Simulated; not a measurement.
# Pt(100) / 1 layer Ag(100) / Pt(100): resistance against film thickness, part 2 of 2

How does the resistance across the layers grow with the film in Pt(100) / 1 layer Ag(100) / Pt(100)?

unnamed code; plane-wave DFT, LDA, PAW files; ballistic transport by layer matching (Landauer), zero bias; PAW set soft_1.

So far. Step 4 (With 5 layers, k-mesh 13×13×1, film layers 5): The conductance of the junction is 6.1e14 S/m², 0.52 % under the 6.1e14 S/m² of the last finished run, within the error estimates, leads' steps apart, of 4.7 and 4.6 %.

## (5) With 7 layers, k-mesh 13×13×1, film layers 7

The stack now holds 7 film layers; the k-mesh follows the cell, and the energies span -0.27 to 0.27 eV.

System of this step: Pt(100) / 7 layers Ag(100) / Pt(100). The cell holds 16 atoms: 9 Pt and 7 Ag. Its edges and angles: a = 2.773 Å, b = 2.773 Å, c = 33.174 Å, α = 90.0°, β = 90.0°, γ = 90.0°. It derives from Pt and Ag. Regions: lead, 9 atoms (9 Pt); films, 7 atoms (7 Ag). The structure is stacked along c, and the current runs across the ab planes.

File input.yaml:

```yaml
crystal:
  lattice:
    - [2.7731313745, 0.0, 0.0]
    - [0.0, 2.7731313745, 0.0]
    - [0.0, 0.0, 33.1739726068]
  atoms:
    - { symbol: Pt, position: [0.0, 0.0, 0.0295547962] }
    - { symbol: Pt, position: [0.5, 0.5, 0.0886643886] }
    - { symbol: Pt, position: [0.0, 0.0, 0.1477739811] }
    - { symbol: Pt, position: [0.5, 0.5, 0.2068835735] }
    - { symbol: Ag, position: [0.0, 0.0, 0.2698679174] }
    - { symbol: Ag, position: [0.5, 0.5, 0.3367270129] }
    - { symbol: Ag, position: [0.0, 0.0, 0.4035861083] }
    - { symbol: Ag, position: [0.5, 0.5, 0.4704452038] }
    - { symbol: Ag, position: [0.0, 0.0, 0.5373042992] }
    - { symbol: Ag, position: [0.5, 0.5, 0.6041633947] }
    - { symbol: Ag, position: [0.0, 0.0, 0.6710224901] }
    - { symbol: Pt, position: [0.5, 0.5, 0.7340068341] }
    - { symbol: Pt, position: [0.0, 0.0, 0.7931164265] }
    - { symbol: Pt, position: [0.5, 0.5, 0.8522260189] }
    - { symbol: Pt, position: [0.0, 0.0, 0.9113356114] }
    - { symbol: Pt, position: [0.5, 0.5, 0.9704452038] }
kpoints:
  mp_grid: { grid: [13, 13, 1] }
hamiltonian:
  xc: lda
  pseudopotentials: { kind: paw, paw: { folder: soft_1 }, xc_functional: pbe }
scf:
  occupations: { method: fermi_dirac, width: 0.1 }
output:
  transmission:
    leads: [[0, 1]]
    kmesh: [26, 26]
    e_range: [-0.27, 0.27]
    de: 0.036
  write_potential: true
  write_density: true
  volumetric_format: npy
```

Launch:

```
dft run input.yaml --threads 4 --pin off --max-ram 8192MiB --backend cpu --events-out ev --progress --plain --runs-dir out
```

Elapsed: 74 s, on 4 threads of Intel Xeon Platinum 8375C at 2.90GHz (Ice Lake), shared host; peak memory 1.6 GiB; 4.4 min of CPU time.

This step gave:

- free energy: -162423.7670 eV
- energy at zero smearing: -162423.4923 eV
- Fermi energy: 20.05 eV
- step of the lead's potential: 4.7 meV
- estimated errors of the lead's conductance: 0, 4.9, 0.7 % (band edges, k-mesh, distance from neutral)
- lead conductance per cell: 2.206 G₀
- conductance of the junction: 6.13e14 S/m²
- junction conductance per cell: 0.6088 G₀
- estimated errors of the junction's conductance: 0.4, 0.1, 6.8, 1.5, 0.1 % (energy step, band edges, k-mesh, leads' steps, distance from neutral)
- area resistance that the stack adds (contact term taken off, spin by spin): 1.180 fΩ m²

Per spin. The transmission, zone mean by energy, zero at the Fermi level:

```
energy (eV)  transmission, zone mean
     -0.270                    0.575
     -0.234                    0.583
     -0.198                    0.598
     -0.162                    0.582
     -0.126                    0.573
     -0.090                    0.618
     -0.054                    0.620
     -0.018                    0.610
      0.018                    0.605
      0.054                    0.605
      0.090                    0.598
      0.126                    0.608
      0.162                    0.615
      0.198                    0.617
      0.234                    0.617
      0.270                    0.626
```

The conductance of the junction is 6.1e14 S/m², 0.40 % over the 6.1e14 S/m² of the last finished run, within the error estimates, leads' steps apart, of 4.6 and 6.8 %.

## (6) The ladder

Times are for 4 threads of Intel Xeon Platinum 8375C at 2.90GHz (Ice Lake), shared host. The series side by side:

```
no.  film layers  area resistance that the stack adds (contact term taken off, spin by spin) (fΩ m²)  conductance of the junction (S/m²)     time  memory (GiB)
  1            1                                                                              0.7168                             8.55e14  1.9 min           1.1
  2            3                                                                               1.179                             6.14e14     58 s           1.1
  3            5                                                                               1.185                             6.11e14     66 s           1.4
  4            7                                                                               1.180                             6.13e14     74 s           1.6
```

## (7) With 3 layers

The same run once more with an input made wrong on purpose.

This step: plane-wave DFT, LDA, PAW files; ballistic transport by layer matching (Landauer), zero bias; changed: scf.occupations = null, scf.max_iter = 100.

System of this step: Pt(100) / 3 layers Ag(100) / Pt(100). The cell holds 12 atoms: 9 Pt and 3 Ag. Its edges and angles: a = 2.773 Å, b = 2.773 Å, c = 24.302 Å, α = 90.0°, β = 90.0°, γ = 90.0°. It derives from Pt and Ag. Regions: lead, 9 atoms (9 Pt); films, 3 atoms (3 Ag). The structure is stacked along c, and the current runs across the ab planes.

input.yaml, the sections that differ from step 5:

```yaml
crystal:
  lattice:
    - [2.7731313745, 0.0, 0.0]
    - [0.0, 2.7731313745, 0.0]
    - [0.0, 0.0, 24.3020454029]
  atoms:
    - { symbol: Pt, position: [0.0, 0.0, 0.0403443407] }
    - { symbol: Pt, position: [0.5, 0.5, 0.1210330222] }
    - { symbol: Pt, position: [0.0, 0.0, 0.2017217036] }
    - { symbol: Pt, position: [0.5, 0.5, 0.2824103851] }
    - { symbol: Ag, position: [0.0, 0.0, 0.3683883703] }
    - { symbol: Ag, position: [0.5, 0.5, 0.4596556593] }
    - { symbol: Ag, position: [0.0, 0.0, 0.5509229483] }
    - { symbol: Pt, position: [0.5, 0.5, 0.6369009335] }
    - { symbol: Pt, position: [0.0, 0.0, 0.7175896149] }
    - { symbol: Pt, position: [0.5, 0.5, 0.7982782964] }
    - { symbol: Pt, position: [0.0, 0.0, 0.8789669778] }
    - { symbol: Pt, position: [0.5, 0.5, 0.9596556593] }
scf:
  max_iter: 100
# kpoints, hamiltonian, output: as in step 5
```

The job ended after 0.02 s (4 threads; peak memory 0.032 GiB).

The input was rejected at the start.

The program's message: “Error: YAML parse error: `scf.occupations.method` is required: fixed only where the cell keeps a band gap throughout the run, explicit beside scf.occupations.values (under evaluate: without them), els …”

The change that led to it: scf.occupations = null.

## (8) What came out

```yaml
area_resistance_1_layer: 0.717 fΩ m²
area_resistance_3_layers: 1.18 fΩ m²
area_resistance_5_layers: 1.19 fΩ m²
area_resistance_7_layers: 1.18 fΩ m²
```

What this shows: The stack adds 0.72 fΩ m² with 1 layer and 1.2 fΩ m² with 7. From 3 layers on no step exceeds the two runs' error estimates together, as expected where only the two interfaces scatter; half the mean, 0.59 fΩ m², is a rough coherent figure for one interface. Atoms sit on ideal sites and aren't relaxed. Spin-orbit coupling is left out, which matters for Pt. Ag(100) is compressed by 4.0 % in plane to fit Pt(100).

[Logs are printed without paths, hosts, clocks, repeated set-up lines and the standing remarks that a program may print on its own settings, such as how far it seeks lower states.]

[Hosts, paths, dates, database ids (printed as entryN), source tags and the programs' standing remarks are cut or masked in the printed files.]
